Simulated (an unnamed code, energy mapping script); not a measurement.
# MnN in the zinc-blende structure: energy mapping under PBEsol

Aim: the exchange couplings of MnN in the zinc-blende structure from the energies of a few collinear orders, and the ordering temperature that they give.

Program: the unnamed code. Level of theory: PBEsol; plane waves, collinear spin, no spin–orbit coupling. Results are calculated unless marked as measured.

In doubt: warnings of the run leave room for a lower electronic state (steps 2, 3, 4, 5, 6), so energies may not be the lowest and differences between runs may mislead.

### Step 1. The starting structure

The structure is cubic, space group F-43m (No. 216). Conventional cell: a = 4.699 Å, b = 4.699 Å, c = 4.699 Å, α = 90.00°, β = 90.00°, γ = 90.00°. Nearest to Mn lie 4 N at 2.03 Å. Nearest to N lie 4 Mn at 2.03 Å. zincblende prototype, lattice guessed from radii. Farther neighbours and most contacts between anions are not listed.

This cell was built for the study (zincblende prototype, lattice guessed from radii), not taken from an experiment; the compound need not form in this structure.

The cell was relaxed beforehand in the unnamed code under PBE with U = 4 eV on Mn d, ortho-atomic projectors, from parallel moments.

A plain semilocal functional is the cheapest rung. It tends to spread open shells too far.

### Step 2. Order 1: parallel, cell A of 4 atoms

The parallel order is the zero of energy for this cell and mesh.

Input file input.yaml:

```yaml
crystal:
  lattice:
    - [0.0, -2.349605873, -2.349605873]
    - [0.0, 2.349605873, -2.349605873]
    - [4.699211746, 0.0, 0.0]
  atoms:
    - { symbol: Mn, position: [0.5, 0.5, 0.5], spin: 4.5 }
    - { symbol: Mn, position: [0.0, 0.0, 0.0], spin: 4.5 }
    - { symbol: "N", position: [0.0, 0.5, 0.75] }
    - { symbol: "N", position: [0.5, 0.0, 0.25] }
magnetization:
  spin_polarized: true
kpoints:
  mp_grid: { grid: [11, 11, 8] }
hamiltonian:
  xc: pbesol
scf:
  occupations: { method: fermi_dirac, width: 0.05 }
output:
  eigenvalues: true
```

Run with:

```bash
$ dft run input.yaml --threads 4 --pin off --max-ram 8192MiB --backend cpu --events-out ev --progress --plain --runs-dir out
```

Numbers of over 12 decimals in the logs are rounded to 6 here.

Output:

```text
Engine: dft, aarch64-unknown-linux-gnu
Pseudopotentials: kind: paw
Pseudopotential: Mn, paw, valence charge 15, recommended cutoff 420 eV (normal), Mn.paw
Pseudopotential: N, paw, valence charge 5, recommended cutoff 420 eV (normal), N.paw
Functional definition: PBEsol
  exchange = pbesol_x
  correlation = pbesol_c
Crystal: 4 atoms, lattice volume = 51.885 Å³
Basis set: ecut = 420 eV, 1023 PW (Γ)
Bands: 30, of which v1, the nominal top of the filled ones, is band 20 counted from 1 (19 counted from 0)
Symmetry: 16 space group operations
Space group: F-43m (ITA 216), of the structure as read, at distance tolerance 3.7e-5 Å
Magnetic group: BNS 216.74 (UNI 1576), of the structure as read, at distance tolerance 3.7e-5 Å
k-points: 105 of 968 (time reversal used)
Non-local potential: Mn, projectors of the file, l = 0: 3, l = 1: 2, l = 2: 3, l = 3: 1
Non-local potential: N, projectors of the file, l = 0: 2, l = 1: 2, l = 2: 1
PAW form: soft (Blöchl's): semilocal exchange-correlation on the pseudo side does not see the compensation charge
PAW frozen core: Mn, regenerated for the run's functional, and the local potential with it (the file was generated under x = pbe(κ = 0.804, μ = 0.219515), c = pbe(β = 0.066725))
PAW frozen core: N, regenerated for the run's functional, and the local potential with it (the file was generated under x = pbe(κ = 0.804, μ = 0.219515), c = pbe(β = 0.066725))
PAW one-centre angular grid: Mn, 590 points (default); XC on 64 Gauss nodes
PAW one-centre angular grid: N, 110 points (default); XC on 64 Gauss nodes
Initial density: superposition of atomic densities (chi_scale 0.1, normalization cell, long waves kept (reshape's long-wave potential 0.00 eV rms))
Starting moments: Σ|m| = 9 μB on 2 of 4 sites
Initial wavefunctions: pseudopotential atomic-orbital guess
Functional: x = pbesol(κ = 0.804, μ = 0.123457), c = pbesol(β = 0.046)
iter 1 solved again at ethr=2.56e-3 eV; its pass at ethr=3.10e-3 eV (dr2=1.02e0 eV) is discarded
SCF iter   1: F=—  HF=-8493.983609 eV  |F-HF|=—  |Δ(HF+E_count)|=         —  Δρ=5.41e-2 (↑3.30e-2 ↓5.41e-2)  dr2=1.03e0  dr2_m=7.14e-1  M=7.232 μB ∫|m|=7.595 μB  β_m=0.30  ethr=2.56e-3  ⟨swp⟩=1.0  Hψ=29017  notcnv=0
Mixer restart at iter 1: flushing history
preconditioner: auto → Kerker (q_TF=auto, 2.613 Å⁻¹)  [metal: Δε(μ)=0.010 eV  Ē_g=9.369 eV  σ=0.050 eV  W_gap=0.05  n_scr=14 (ndim 8)  ℏωp=25.3 eV  f_vac=0.000  D(μ)=3.39/eV (n_scr^D=36)]
spin=Collinear: Kerker preconditioning applied to the charge; magnetization (m = ρ↑ − ρ↓) channel mixes plain (no charge-response kernel on spin).
SCF iter   2: F=—  HF=-8494.021340 eV  |F-HF|=—  |Δ(HF+E_count)|=   3.77e-2  Δρ=4.58e-2 (↑3.06e-2 ↓4.58e-2)  dr2=5.60e-1  dr2_m=5.84e-1  M=6.978 μB ∫|m|=7.403 μB  β_m=0.50  ethr=2.56e-3  ⟨swp⟩=2.0  Hψ=8214  notcnv=0
SCF iter   3: F=—  HF=-8494.247981 eV  |F-HF|=—  |Δ(HF+E_count)|=   2.27e-1  Δρ=1.24e-2 (↑8.38e-3 ↓1.24e-2)  dr2=8.06e-2  dr2_m=4.11e-2  M=6.485 μB ∫|m|=7.038 μB  β_m=0.63  ethr=1.40e-3  ⟨swp⟩=2.8  Hψ=11605  notcnv=0  defer=1
SCF iter   4: F=—  HF=-8494.227223 eV  |F-HF|=—  |Δ(HF+E_count)|=         —  Δρ=3.72e-3 (↑3.72e-3 ↓3.31e-3)  dr2=1.71e-2  dr2_m=6.01e-4  M=6.335 μB ∫|m|=6.912 μB  β_m=0.63  ethr=2.02e-4  ⟨swp⟩=2.2  Hψ=10466  notcnv=0  defer=192
Mixer restart at iter 4: flushing history
SCF iter   5: F=—  HF=-8494.234504 eV  |F-HF|=—  |Δ(HF+E_count)|=   7.28e-3  Δρ=1.21e-3 (↑1.21e-3 ↓1.17e-3)  dr2=2.62e-3  dr2_m=1.39e-4  M=6.334 μB ∫|m|=6.916 μB  β_m=0.71  ethr=4.28e-5  ⟨swp⟩=2.3  Hψ=10706  notcnv=0  defer=195
SCF iter   6: F=—  HF=-8494.239520 eV  |F-HF|=—  |Δ(HF+E_count)|=   5.02e-3  Δρ=1.34e-3 (↑1.34e-3 ↓6.31e-4)  dr2=8.91e-4  dr2_m=1.84e-4  M=6.317 μB ∫|m|=6.901 μB  β_m=0.75  ethr=6.54e-6  ⟨swp⟩=2.4  Hψ=8696  notcnv=0  defer=195
SCF iter   7: F=—  HF=-8494.240257 eV  |F-HF|=—  |Δ(HF+E_count)|=   7.36e-4  Δρ=3.54e-4 (↑2.97e-4 ↓3.54e-4)  dr2=2.73e-4  dr2_m=2.97e-6  M=6.316 μB ∫|m|=6.902 μB  β_m=0.82  ethr=2.23e-6  ⟨swp⟩=3.0  Hψ=11656  notcnv=0  defer=195
SCF iter   8: F=—  HF=-8494.240320 eV  |F-HF|=—  |Δ(HF+E_count)|=   6.31e-5  Δρ=1.44e-4 (↑1.44e-4 ↓1.32e-4)  dr2=2.52e-5  dr2_m=4.60e-6  M=6.310 μB ∫|m|=6.896 μB  β_m=0.91  ethr=6.82e-7  ⟨swp⟩=2.0  Hψ=8305  notcnv=0  defer=196
SCF iter   9: F=—  HF=-8494.240336 eV  |F-HF|=—  |Δ(HF+E_count)|=   1.62e-5  Δρ=7.90e-5 (↑7.90e-5 ↓6.82e-5)  dr2=1.04e-5  dr2_m=3.95e-8  M=6.310 μB ∫|m|=6.895 μB  β_m=0.96  ethr=6.31e-8  ⟨swp⟩=2.3  Hψ=8223  notcnv=0  defer=205
SCF iter  10: F=—  HF=-8494.240338 eV  |F-HF|=—  |Δ(HF+E_count)|=   1.54e-6  Δρ=2.84e-5 (↑2.84e-5 ↓2.09e-5)  dr2=6.17e-7  dr2_m=1.69e-7  M=6.311 μB ∫|m|=6.896 μB  β_m=0.98  ethr=2.61e-8  ⟨swp⟩=2.2  Hψ=8668  notcnv=0  defer=209
SCF iter  11: F=—  HF=-8494.240338 eV  |F-HF|=—  |Δ(HF+E_count)|=   2.64e-7  Δρ=2.03e-5 (↑2.03e-5 ↓1.07e-5)  dr2=4.27e-7  dr2_m=1.15e-8  M=6.311 μB ∫|m|=6.896 μB  β_m=0.99  ethr=1.54e-9  ⟨swp⟩=2.0  Hψ=8827  notcnv=0  defer=212
SCF iter  12: F=—  HF=-8494.240338 eV  |F-HF|=—  |Δ(HF+E_count)|=   2.55e-8  Δρ=1.39e-6 (↑1.18e-6 ↓1.39e-6)  dr2=3.30e-9  dr2_m=2.11e-10  M=6.311 μB ∫|m|=6.896 μB  β_m=0.99  ethr=1.07e-9  ⟨swp⟩=2.3  Hψ=9105  notcnv=0  defer=212
SCF iter  13: F=-8494.240338 eV  HF=-8494.240338 eV  |F-HF|=7.64e-9  |Δ(HF+E_count)|=   2.23e-9  Δρ=2.24e-6 (↑1.70e-6 ↓2.24e-6)  dr2=8.56e-9  dr2_m=1.63e-10  M=6.311 μB ∫|m|=6.896 μB  ethr=8.25e-12  ⟨swp⟩=2.5  Hψ=18629  notcnv=0
SCF 1 converged in 13 iterations: F = -8494.240338 eV  dr2 = 8.56e-9
  greatest PAW one-centre occupation: 1.001 electrons in one spin orbital (limit 2), on the Mn atom at site 1 (counted from 0), in its partial waves of l = 1
the search or the solves at the SCF's close seem to have found levels that the self-consistency loop had missed (the run counts 2). By its estimate they hold under 1e-12 electrons; where the run keeps them, the occupations were computed again with them
WARN: an SCF from antiferromagnetic starting moments (-4.50, 4.50, 0.00, 0.00 Bohr magnetons, atom by atom) was not made, by what the run has read of turns of its moments that order reads lower: the deck asks for what bars it, or types moments that do (magnetization.spin_polarized, in the input reference, names some of the keys), or the run goes by scf.lower_state_search: light, the default, which as a rule tries one only behind a close that has lost an order of both signs, or on which an open d or half-filled 4f shell of a PAW file has lost a moment that was set nearer to Hund's than to what is left; [rest of the remark cut]
SCF converged after 13 iterations
Magnetization: 6.3105 μB (23.1553 up, 16.8447 down)
Absolute magnetization: 6.8960 μB (∫|ρ↑−ρ↓|, with the PAW one-centre terms)
Spin contamination: 0.1837 ħ² per cell (⟨S²⟩ above its minimum at these occupations)
Per-site moments (μB) at R_I (Å): [(2.840063, 0.839363), (2.840063, 0.839363), (-0.134636, 0.839363), (-0.134636, 0.839363)]
Free energy (F): -8494.240338 eV
Harris-Foulkes:  -8494.240338 eV  (|F-HF|=7.64e-9)
Internal energy: -8494.213489 eV  (E = F + TS)
E sigma→0 (E₀):  -8494.226913 eV
Entropy (-TS):   -0.026849 eV (-6.712 meV/atom)
Fermi energy:    10.140095 eV
--- Per-component energies (eV) ---
  E_band       = -617.806983
  E_kinetic    = 846.365643
  E_local      = -4857.170133  (includes V_loc(G=0)·N_el)
  E_nonlocal   = 581.385095
  E_hartree    = 1937.355339
  E_xc         = -337.113011
  E_vxc        = -432.018042  (∫ρ·V_xc dr)
  E_paw        = -2784.518180  (= ΣΔE_a)
  E_vpaw       = -631.076163  (= ΣTr[D̂ρ^β])
  E_aug_tail   = 0.000154  (compensation charges beyond the density's cutoff)
  E_ewald      = -3880.913895
  E_core_change = 0.395498  (= ΣΔE_core)
  E_smearing   = -0.026849  (= −TS)
  E_closure    = 0.000000  (closes the sum)
  Σ components = -8494.240338   (vs F -8494.240338, Δ=0.00e0)
--- Band table (eV; the first three rows and the last of 210) ---
  k-point 0 ↑: bands = [... 16 lower, 7.4167, 7.5731, 7.5740, 7.9180, 8.8903, 9.3035, 9.3035, 11.8407, ... 6 higher]
  k-point 1 ↑: bands = [... 16 lower, 7.3299, 7.5444, 7.5859, 7.9045, 9.1336, 9.4547, 9.4547, 11.6881, ... 6 higher]
  k-point 2 ↑: bands = [... 16 lower, 7.2117, 7.4628, 7.6225, 7.8663, 9.6736, 9.8478, 9.8478, 11.4614, ... 6 higher]
  k-point 104 ↓: bands = [... 16 lower, 9.5158, 9.5158, 10.6130, 10.6130, 11.4689, 11.4689, 11.7595, 11.7595, ... 6 higher]
```

Run time: 14 s. Hardware: 4 threads of Arm Neoverse V1, shared host; peak memory 0.53 GiB.

Spin moment in the sphere by atom:

| atom | spin moment in the sphere (μB) |
| --- | --- |
| Mn1 | 2.84 |
| Mn2 | 2.84 |
| N3 | -0.13 |
| N4 | -0.13 |

The run ends ferromagnetic.

### Step 3. Order 2: compensated +−, cell A of 4 atoms

This order reverses 8 of the 12 neighbours at 3.32 Å, 0 of the 6 neighbours at 4.70 Å and 16 of the 24 neighbours at 5.75 Å, counted for an average magnetic atom.

Changes to input.yaml since step 2:

```diff
@@ -7,3 +7,3 @@
     - { symbol: Mn, position: [0.5, 0.5, 0.5], spin: 4.5 }
-    - { symbol: Mn, position: [0.0, 0.0, 0.0], spin: 4.5 }
+    - { symbol: Mn, position: [0.0, 0.0, 0.0], spin: -4.5 }
     - { symbol: "N", position: [0.0, 0.5, 0.75] }
```

Output:

```text
[...]
Crystal: 4 atoms, lattice volume = 51.885 Å³
Basis set: ecut = 420 eV, 1023 PW (Γ)
Bands: 30, of which v1, the nominal top of the filled ones, is band 20 counted from 1 (19 counted from 0)
Symmetry: 8 space group operations
[...]
k-points: 105 of 968 (time reversal used)
[...]
Starting moments: Σ|m| = 9 μB on 2 of 4 sites
Starting magnetic order: antiferromagnet; a translation exchanges its spin sublattices: spin-degenerate at every k-point
[...]
SCF iter  10: F=-8494.411879 eV  HF=-8494.411879 eV  |F-HF|=3.08e-9  |Δ(HF+E_count)|=   9.99e-8  Δρ=2.21e-6 (↑2.21e-6 ↓2.21e-6)  dr2=9.66e-9  dr2_m=1.82e-10  M=0.000 μB ∫|m|=6.567 μB  ethr=2.50e-10  ⟨swp⟩=5.2  Hψ=10739  notcnv=0
SCF 1 converged in 10 iterations: F = -8494.411879 eV  dr2 = 9.66e-9
[...]
WARN: an SCF from ferromagnetic starting moments (-4.50, -4.50, 0.00, 0.00 Bohr magnetons, atom by atom) was not made, by what the run has read of turns of its moments that order reads lower: the deck asks for what bars it, or types moments that do (magnetization.spin_polarized, in the input reference, names some of the keys), or the run goes by scf.lower_state_search: light, the default, which as a rule tries one only behind a close that has lost an order of both signs, or on which an open d or half-filled 4f shell of a PAW file has lost a moment that was set nearer to Hund's than to what is left; [rest of the remark cut]
SCF converged after 10 iterations
Magnetization: 0.0000 μB (20.0000 up, 20.0000 down)
Absolute magnetization: 6.5710 μB (∫|ρ↑−ρ↓|, with the PAW one-centre terms)
[...]
Per-site moments (μB) at R_I (Å): [(2.722230, 0.839363), (-2.722230, 0.839363), (-1.6602608095836816e-16, 0.839363), (2.0855242886645437e-16, 0.839363)]
Free energy (F): -8494.411879 eV
[...]
Internal energy: -8494.381607 eV  (E = F + TS)
E sigma→0 (E₀):  -8494.396743 eV
Entropy (-TS):   -0.030272 eV (-7.568 meV/atom)
Fermi energy:    9.737030 eV
[...]
--- Band table (eV; the first three rows and the last of 210) ---
  k-point 0 ↑: bands = [... 16 lower, 7.8524, 8.2750, 8.5487, 10.1786, 10.1786, 11.1616, 11.1620, 12.0675, ... 6 higher]
  k-point 1 ↑: bands = [... 16 lower, 7.8538, 8.0751, 8.7672, 10.2816, 10.2816, 11.1596, 11.2506, 12.1898, ... 6 higher]
  k-point 2 ↑: bands = [... 16 lower, 7.8573, 7.8659, 9.0087, 10.5422, 10.5422, 11.1538, 11.4947, 12.4325, ... 6 higher]
  k-point 104 ↓: bands = [... 16 lower, 7.7626, 7.8608, 8.5318, 8.5331, 8.9174, 10.7903, 10.8400, 11.3742, ... 6 higher]
```

The job ended after 6.5 s (4 threads; peak memory 0.5 GiB).

Spin moment in the sphere by atom:

| atom | spin moment in the sphere (μB) |
| --- | --- |
| Mn1 | 2.72 |
| Mn2 | -2.72 |
| N3 | 0.00 |
| N4 | 0.00 |

The run ends antiferromagnetic, 84.91 meV a magnetic atom below the parallel order of its cell (energies taken at zero occupation width, not the printed F).

### Step 4. Order 3: parallel, cell B of 4 atoms

A new cell needs its own zero of energy.

This run holds the same structure in another cell (c 4.699 → 5.755 Å, α 90.0 → 73.2°, β 90.0 → 73.2°, γ 90.0 → 60.0°).

input.yaml, the sections that differ from step 3:

```yaml
crystal:
  lattice:
    - [0.0, -2.349605873, -2.349605873]
    - [-2.349605873, 0.0, -2.349605873]
    - [2.349605873, 2.349605873, -4.699211746]
  atoms:
    - { symbol: Mn, position: [0.5, 0.5, 0.5], spin: 4.5 }
    - { symbol: Mn, position: [0.0, 0.0, 0.0], spin: 4.5 }
    - { symbol: "N", position: [0.125, 0.125, 0.625] }
    - { symbol: "N", position: [0.625, 0.625, 0.125] }
kpoints:
  mp_grid: { grid: [13, 13, 13] }
# magnetization, hamiltonian, scf, output: as in step 3
```

Output:

```text
[...]
Crystal: 4 atoms, lattice volume = 51.885 Å³
Basis set: ecut = 420 eV, 1033 PW (Γ)
Bands: 30, of which v1, the nominal top of the filled ones, is band 20 counted from 1 (19 counted from 0)
Symmetry: 12 space group operations
[...]
k-points: 231 of 2197 (time reversal used)
[...]
Starting moments: Σ|m| = 9 μB on 2 of 4 sites
[...]
k-point 0 ↑: bands = [... 16 lower, 7.5730, 7.5730, 7.8194, 7.8194, 8.3708, 11.0457, 11.0457, 11.8401, ... 6 higher]
  k-point 1 ↑: bands = [... 16 lower, 7.5707, 7.5707, 7.8071, 7.8071, 8.4294, 11.0687, 11.0687, 11.7758, ... 6 higher]
  k-point 2 ↑: bands = [... 16 lower, 7.5644, 7.5644, 7.7729, 7.7729, 8.5989, 11.1347, 11.1347, 11.6169, ... 6 higher]
  k-point 230 ↓: bands = [... 16 lower, 9.8031, 9.8676, 10.8912, 10.9312, 11.2885, 11.2909, 12.1271, 12.1307, ... 6 higher]
[key lines of the parts left out:]
SCF converged after 13 iterations
Magnetization: 6.3195 μB (23.1597 up, 16.8403 down)
Free energy (F): -8494.240764 eV
Fermi energy:    10.140362 eV
```

Elapsed: 30 s, on 4 threads; peak memory 0.81 GiB.

The run ends ferromagnetic. For each magnetic atom its energy differs from the parallel run of the first cell by -0.45 meV, an error that one common reference would have brought in.

### Step 5. Compensated +− start in cell B (4 atoms)

This order reverses 6 of the 12 neighbours at 3.32 Å, 6 of the 6 neighbours at 4.70 Å and 12 of the 24 neighbours at 5.75 Å, counted for an average magnetic atom.

Changes to input.yaml since step 4:

```diff
@@ -7,3 +7,3 @@
     - { symbol: Mn, position: [0.5, 0.5, 0.5], spin: 4.5 }
-    - { symbol: Mn, position: [0.0, 0.0, 0.0], spin: 4.5 }
+    - { symbol: Mn, position: [0.0, 0.0, 0.0], spin: -4.5 }
     - { symbol: "N", position: [0.125, 0.125, 0.625] }
```

Output:

```text
[...]
Crystal: 4 atoms, lattice volume = 51.885 Å³
Basis set: ecut = 420 eV, 1033 PW (Γ)
Bands: 30, of which v1, the nominal top of the filled ones, is band 20 counted from 1 (19 counted from 0)
Symmetry: 6 space group operations
[...]
k-points: 231 of 2197 (time reversal used)
[...]
Starting moments: Σ|m| = 9 μB on 2 of 4 sites
[...]
k-point 0 ↑: bands = [... 16 lower, 7.9244, 7.9244, 9.6049, 10.7341, 10.7341, 11.7422, 11.7422, 12.0567, ... 6 higher]
  k-point 1 ↑: bands = [... 16 lower, 7.9155, 7.9155, 9.6362, 10.7202, 10.7202, 11.7655, 11.7655, 12.1053, ... 6 higher]
  k-point 2 ↑: bands = [... 16 lower, 7.8908, 7.8908, 9.7275, 10.6842, 10.6842, 11.8276, 11.8276, 12.2333, ... 6 higher]
  k-point 230 ↓: bands = [... 16 lower, 7.4612, 8.3423, 8.7507, 8.9921, 9.4282, 10.3386, 11.2373, 11.8683, ... 6 higher]
[key lines of the parts left out:]
SCF converged after 12 iterations
Magnetization: 0.0000 μB (20.0000 up, 20.0000 down)
Free energy (F): -8494.443985 eV
Fermi energy:    9.922316 eV
```

Wall time 15 s (4 threads); peak memory 0.75 GiB.

The run ends antiferromagnetic, 100.89 meV a magnetic atom below the parallel order of its cell (energies taken at zero occupation width, not the printed F).

### Step 6. Parallel start in cell C (6 atoms)

The parallel order again, as the reference for this cell.

Input file input.yaml:

```yaml
crystal:
  lattice:
    - [0.0, 2.349605873, 2.349605873]
    - [0.0, 2.349605873, -2.349605873]
    - [-7.048817619, -2.349605873, 0.0]
  atoms:
    - { symbol: Mn, position: [0.0, 0.0, 0.0], spin: 4.5 }
    - { symbol: Mn, position: [0.333333333, 0.333333333, 0.666666667], spin: 4.5 }
    - { symbol: Mn, position: [0.666666667, 0.666666667, 0.333333333], spin: 4.5 }
    - { symbol: "N", position: [0.416666667, 0.916666667, 0.833333333] }
    - { symbol: "N", position: [0.75, 0.25, 0.5] }
    - { symbol: "N", position: [0.083333333, 0.583333333, 0.166666667] }
magnetization:
  spin_polarized: true
kpoints:
  mp_grid: { grid: [11, 11, 11] }
hamiltonian:
  xc: pbesol
scf:
  occupations: { method: fermi_dirac, width: 0.05 }
output:
  eigenvalues: true
```

Output:

```text
[...]
Crystal: 6 atoms, lattice volume = 77.828 Å³
Basis set: ecut = 420 eV, 1531 PW (Γ)
Bands: 45, of which v1, the nominal top of the filled ones, is band 30 counted from 1 (29 counted from 0)
Symmetry: 24 space group operations
[...]
k-points: 126 of 1331 (time reversal used)
[...]
Starting moments: Σ|m| = 13.5 μB on 3 of 6 sites
[...]
k-point 0 ↑: bands = [... 26 lower, 7.5730, 7.5735, 7.8300, 7.8300, 10.0744, 10.0744, 10.1883, 10.1883, ... 11 higher]
  k-point 1 ↑: bands = [... 26 lower, 7.5665, 7.5760, 7.7998, 7.8571, 9.7824, 9.9361, 9.9361, 10.3550, ... 11 higher]
  k-point 2 ↑: bands = [... 26 lower, 7.5457, 7.5850, 7.7678, 7.8801, 9.4948, 9.7097, 9.7097, 10.6131, ... 11 higher]
  k-point 125 ↓: bands = [... 26 lower, 9.5679, 10.7606, 10.7606, 11.4102, 11.4102, 11.4337, 11.6714, 11.6889, ... 11 higher]
[key lines of the parts left out:]
SCF converged after 13 iterations
Magnetization: 9.4781 μB (34.7390 up, 25.2610 down)
Free energy (F): -12741.360143 eV
Fermi energy:    10.141161 eV
```

It took 32 s on 4 threads; peak memory 0.78 GiB.

The run ends ferromagnetic. For each magnetic atom its energy differs from the parallel run of the first cell by 0.22 meV, an error that one common reference would have brought in.

(Part 1 of 2 ends here.)

[Logs and program files are shortened in this print: banners, set-up blocks, solver, clock and traceback lines can be left out without a mark of their own.]

[Logs are printed without paths, hosts, clocks, repeated set-up lines and the standing remarks that a program may print on its own settings, such as how far it seeks lower states.]

[Hosts, paths, dates, database ids (printed as entryN), source tags and the programs' standing remarks are cut or masked in the printed files.]

[Where a cell is said to come from a database of computed structures, the database is the Materials Project.]
